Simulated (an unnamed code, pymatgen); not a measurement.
## An unknown phase: cell and symmetry from its lines

A single-phase powder gives the lines below with neutrons of λ = 2.41 Å. Its formula is Co2AgS2.

Simulated with pymatgen: kinematic powder neutron diffraction, constant wavelength, bound coherent scattering lengths of natural elements, Lorentz factor 1/(sin² θ cos θ), nuclear scattering alone; no thermal factor. Listed are lines of intensity 1 or more between 5° and 90°.

| 2θ (°) | I |
| --- | --- |
| 42.380 | 6.8 |
| 46.741 | 8.6 |
| 54.455 | 100.0 |
| 58.887 | 16.3 |
| 64.020 | 62.5 |
| 73.027 | 2.3 |
| 74.536 | 30.5 |
| 78.345 | 9.4 |
| 88.083 | 61.6 |

Q: What are the crystal system, the lattice parameters and the possible space groups?

A cell with tetragonal axes accounts for every line: 1/d² = (h² + k²)/a² + l²/c². Least squares over the listed lines gives 1/a² = 0.083207 and 1/c² = 0.006773 Å⁻².

```
2θ (°)  1/d² obs  hkl  1/d² calc
42.380   0.08998  101    0.08998
46.741   0.10837  004    0.10837
54.455   0.14416  103    0.14416
58.887   0.16641  110    0.16641
64.020   0.19350  112    0.19351
73.027   0.24382  006    0.24383
74.536   0.25253  105    0.25253
78.345   0.27478  114    0.27478
88.083   0.33283  200    0.33283
```

Cell: a = 3.4667 Å, c = 12.1510 Å; volume 146.0 Å³.

All indices obey h+k+l=2n, so the lattice is body-centred (I). The space group sets no further condition on zones or rows. Absences alone leave I4, I-4, I4/m, I422, I4mm, I-4m2, I-42m and I4/mmm; intensities must choose among them.

In the model, 2 formula units of Co2AgS2 fill the cell, 14.6 Å³ a site, density 6.59 g/cm³.

The pattern was computed from this structure, Co2AgS2, I4/mmm (no. 139):

```
site  atom    x    y       z
  2a    Ag    0    0       0
  4d    Co  1/2    0     1/4
  4e     S  1/2  1/2  0.1406
```

The structure is made up (other elements in a known structure type) and was relaxed with DFT (PBEsol) in that symmetry; it need not be stable.

Run times and hardware (Co2AgS2), all on 4 threads of Arm Neoverse V1, shared host:

| program | run | level | atoms | k-mesh | cutoff | wall time |
| --- | --- | --- | --- | --- | --- | --- |
| pymatgen | neutron powder pattern | – | – | – | – | 1.7 s |
| unnamed code | cell relaxation | PBEsol, spin-polarised | 5 | 11×11×11 | 420 eV | 2.3 min |

[Logs are printed without paths, hosts, clocks, repeated set-up lines and the standing remarks that a program may print on its own settings, such as how far it seeks lower states.]

[A formula made up here can match a known compound.]
